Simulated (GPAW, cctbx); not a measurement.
## TiPt3: deformation density and structure factors from DFT

Question: by how much does bonding change the X-ray structure factors of TiPt3, how firmly does DFT give the change, and what does a routine refinement make of it?

The structure was built from the Cu3Au structure type, with a starting volume within about 10 % of a database entry's, and then relaxed; it need not be the stable form. All numbers below are calculated.

## Step 1: Find the equilibrium geometry

The density hangs on the geometry, so cell and atoms are relaxed first, with the symmetry held. The cutoff is set higher than for the density because stress converges slowly with plane waves.

Settings: GPAW 26.7.0, PBE, 570 eV, 5×5×5 k-points, Fermi–Dirac width 0.1 eV, BFGS to 0.03 eV/Å.

```text
cell
1.0
     3.849976900    0.000000000    0.000000000
     0.000000000    3.849976900    0.000000000
     0.000000000    0.000000000    3.849976900
Ti Pt
1 3
Direct
0.000000000 0.000000000 0.000000000
0.000000000 0.500000000 0.500000000
0.500000000 0.000000000 0.500000000
0.500000000 0.500000000 0.000000000
```

```console
$ OMP_NUM_THREADS=1 mpirun -n 4 gpaw python run.py > gpaw.log
```

```text
BFGS:    0      -29.087928        1.876539
BFGS:    1      -29.218948        1.330889
BFGS:    2      -29.364307        0.126133
BFGS:    3      -29.366095        0.010774
cell  3.9465 3.9465 3.9465  90.00 90.00 90.00
volume 61.466 A^3, largest force 0.000 eV/A, largest stress 0.11 GPa
```

After 3 steps the volume has changed by +7.7 % and the energy by -0.278 eV; the largest stress left is 0.11 GPa. It took 46 s on 4 cores of Arm Neoverse N1 (shared host), peak memory 0.74 GiB.

Relaxed structure: Pm-3m (no. 221), a = 3.9465 Å, b = 3.9465 Å, c = 3.9465 Å, α = 90.00°, β = 90.00°, γ = 90.00°.

| atom | mult. | x | y | z |
| --- | --- | --- | --- | --- |
| Pt1 | 3 | 0 | 1/2 | 1/2 |
| Ti1 | 1 | 0 | 0 | 0 |

## Step 2: Density and charge transfer

X-rays see the whole electron density, so the PAW density is rebuilt with its core regions. Subtracting spherical free atoms from the same code cancels the cores and leaves the deformation density Δρ, the part due to bonding.

Settings: PBE, 450 eV, 6×6×6 k-points, Fermi–Dirac width 0.1 eV; primitive cell of 4 atoms.

```console
$ OMP_NUM_THREADS=1 mpirun -n 4 gpaw python run.py > gpaw.log
```

```text
|iter:   1|       0s |  -31.981235 | +0.23 |       |
|iter:   2|       0s |  -30.984133 | -1.75 | -1.02 |
|iter:   3|       1s |  -30.015540 | -1.87 | -1.18 |
...
|iter:   9|       6s |  -29.288656c| -4.99 | -3.58 |
|iter:  10|       6s |  -29.288614c| -5.98 | -4.16c|
|iter:  11|       7s |  -29.288597c| -7.54c| -4.67c|
```

```text
grid (40, 40, 40)  electrons 256.000  moved by bonding 1.123 e
deformation density beyond 0.5 A of the nuclei: max 0.069, min -0.204 e/A^3
atom        x       y       z   Voronoi charge  moment
Pt1    0.0000  0.5000  0.5000      0.010       0.00
Pt2    0.5000  0.0000  0.5000      0.010       0.00
Pt3    0.5000  0.5000  0.0000      0.010       0.00
Ti4    0.0000  0.0000  0.0000     -0.031       0.00
mean inner potential of superposed free atoms 31.829 V
total magnetic moment 0.000 muB
```

Deformation density in a plane through the shortest contact of the Pt atom at the origin, in 0.01 e/Å³ (clipped at ±99); x from -1.6 to 4.4 Å, y from 2.4 down to -2.4 Å:

```text
  3   3  -3  -7   .   6  -4   2   2  -4   6   .  -7  -3   3   3
  3   3   0  -3 -10  -4  -2   1   1  -2  -4 -10  -3   0   3   3
  2   2   3   3   2   2   1   1   1   1   2   2   3   3   2   2
  2   2   3   3   3   2   1   1   1   1   2   3   3   3   2   2
  3   3   0  -3  -9  -4  -2   1   1  -2  -4  -9  -3   0   3   3
  3   3  -3  -7   .   5  -4   2   2  -4   5   .  -7  -3   3   3
  2   3  -9   .   .   .  -9   3   3  -9   .   .   .  -9   3   2
  2   2  -4   5   .  -7  -3   3   3  -3  -7   .   5  -4   2   2
  1   1  -2  -4  -9  -3   0   3   3   0  -3  -9  -4  -2   1   1
  1   1   1   2   3   3   3   2   2   3   3   3   2   1   1   1
  1   1   1   2   2   3   3   2   2   3   3   2   2   1   1   1
  1   1  -2  -4 -10  -3   0   3   3   0  -3 -10  -4  -2   1   1
  2   2  -4   5   .  -7  -3   3   3  -3  -7   .   5  -4   2   2
```

Atoms in or within 0.15 Å of the plane: Pt (0.0, 0.0), Pt (2.8, 0.0) Å. Dots mark points within about 0.45 Å of a nucleus; large values next to them are atomic features.

Ti gains most (-0.03 e) and Pt loses most (+0.01 e), which isn't the order of electronegativity: valence and coordination count too, and Voronoi cells cut space at the midplane whatever the atoms' sizes. Along the shortest contact from the Pt atom at the map's origin, Pt–Pt at 2.79 Å, Δρ is +0.05 e/Å³ at the midpoint: little piles up between the atoms, as is usual in a metallic crystal, which this run finds. At the midpoints of other shortest contacts it is +0.04 (Pt–Ti, 2.79 Å) e/Å³. Point values carry grid noise of about 0.01 e/Å³. The run needed 11 iterations, 18 s.

## Step 3: Structure factors

The Fourier components of Δρ, added to those of the free atoms, give the static X-ray structure factors; the Mott–Bethe relation turns them into the Fourier components V of the potential that fast electrons feel.

```text
static structure factors of the conventional cell: F in electrons, V (Mott-Bethe) in volts
   h  k  l      d  |F| table  |F| free   |F| DFT   change   |V| free  |V| DFT  change %
   0  1  0  3.9465    53.737    53.664    53.554   -0.110     2.714    2.841      4.7
   0  1  1  2.7906    51.281    51.286    51.267   -0.019     2.737    2.748      0.4
   1  1  1  2.2785   209.623   209.447   208.792   -0.655    18.022   18.276      1.4
   0  2  0  1.9733   200.684   200.480   199.854   -0.626    16.121   16.302      1.1
   0  2  1  1.7649    46.181    46.137    46.125   -0.012     2.291    2.294      0.1
   1  2  1  1.6112    44.939    44.878    44.819   -0.059     2.153    2.164      0.5
   0  2  2  1.3953   175.479   175.309   175.332    0.023    11.715   11.711     -0.0
   1  2  2  1.3155    41.887    41.832    41.811   -0.021     1.828    1.831      0.1
   0  3  0  1.3155    41.887    41.832    41.880    0.048     1.828    1.822     -0.3
   0  3  1  1.2480    41.028    40.982    41.044    0.062     1.744    1.737     -0.4
   1  3  1  1.1899   162.505   162.483   162.609    0.125     9.874    9.861     -0.1
   2  2  2  1.1393   158.878   158.896   159.034    0.138     9.398    9.385     -0.1
   0  3  2  1.0946    38.772    38.752    38.801    0.049     1.541    1.537     -0.3
   1  3  2  1.0547    38.107    38.091    38.125    0.034     1.486    1.483     -0.2
```

The largest X-ray change is -0.66 e on 111, 0.3 % of |F|. For electrons V goes as (Z − F)/g², so a change of F counts against Z − F, which is small at low angle and wherever the atoms' terms cancel: |V| of 010 moves by +4.7 % (2.71 to 2.84 V) against -0.2 % in |F|. The tabulated Hartree–Fock atoms differ from the free DFT atoms by up to 0.20 e, so the choice of reference atom matters too.

## Step 4: Which functional?

The same geometry is run with other functionals, to see whether the bonding signal is larger than the spread between approximations. Free atoms are LDA for LDA and PBE otherwise; meta-GGAs and hybrids keep PBE cores. Any other changed setting is in the row's label.

| run | ΔF 111 (e) | ΔF 020 (e) | ΔF 222 (e) | q(Ti) (e) | moved (e) | time |
| --- | --- | --- | --- | --- | --- | --- |
| PBE | -0.655 | -0.626 | +0.138 | -0.031 | 1.123 | 18 s |
| LDA | -0.650 | -0.629 | +0.130 | -0.024 | 1.096 | 17 s |
| r2SCAN | -0.594 | -0.600 | +0.119 | +0.043 | 1.048 | 31 s |

At the base's settings ΔF(111) spans -0.655 to -0.594 e, a spread of 9 % of the PBE value; over the three listed reflections the spread is at most 14 %, so sign and size hold across the functionals. Times are from shared hosts.

## Step 5: Refining ordinary atoms against data with bonding

Routine crystallography fits spherical atoms. To see the bias, intensities are simulated from tabulated atoms plus the DFT change ΔF, so that bonding alone can misfit (2102 reflections of the full sphere, merged to the counts below, to 0.5 Å, 1.5 % proportional noise plus counting noise, assumed isotropic U as listed, Δρ smeared by the mean U) and refined with cctbx over different ranges.

| range | data | R1 | GooF | U Pt1 (true 0.003) | U Ti1 (true 0.0048) | largest shift (Å) | Δρ max, min (e/Å³) |
| --- | --- | --- | --- | --- | --- | --- | --- |
| all data | 78 | 0.0025 | 1.09 | 0.0030 | 0.0048 | 0.0000 | 0.38, -0.34 |
| low resolution, d > 0.84 | 23 | 0.0021 | 0.92 | 0.0029 | 0.0045 | 0.0000 | 0.15, -0.21 |
| high order, d < 0.75 | 48 | 0.0024 | 1.09 | 0.0030 | 0.0048 | 0.0000 | 0.31, -0.25 |
| occupancies free, d > 0.7 | 33 | 0.0026 | 1.21 | 0.0030 | 0.0045 | 0.0000 | 0.20, -0.31 |

With all data GooF is 1.09, so at this noise the bonding hardly shows; the top residual peak, near noise level, lies 1.65 Å from Pt and 1.65 Å from Pt, between them. No U is off by more than 3 s.u. at low resolution. Symmetry fixes every coordinate, so the shifts are zero by construction. With Pt1 held at 1 and the scale free, the other occupancies refine to Ti1 0.999(0.008), within three s.u. of full.

## Step 6: Answer

Bonding moves 1.12 e in the primitive cell of TiPt3 and changes the structure factors of the conventional cell in the table above by at most 0.66 e (111, 0.3 %). The shortest bond, Pt–Pt, has Δρ = +0.05 e/Å³ at its midpoint, with no localised bond charge. At the base's settings ΔF(111) spans -0.655 to -0.594 e, a spread of 9 % of the PBE value; over the three listed reflections the spread is at most 14 %, so sign and size hold across the functionals. With all data GooF is 1.09, so at this noise the bonding hardly shows. Limits: static density, frozen cores, no spin–orbit coupling.

[Outputs are excerpts: Python notices, other lines and further rows are left out; steps that failed or that the build refused (PBEsol, TPSS) are not shown.]

[Logs are printed without paths, hosts, clocks, repeated set-up lines and the standing remarks that a program may print on its own settings, such as how far it seeks lower states.]
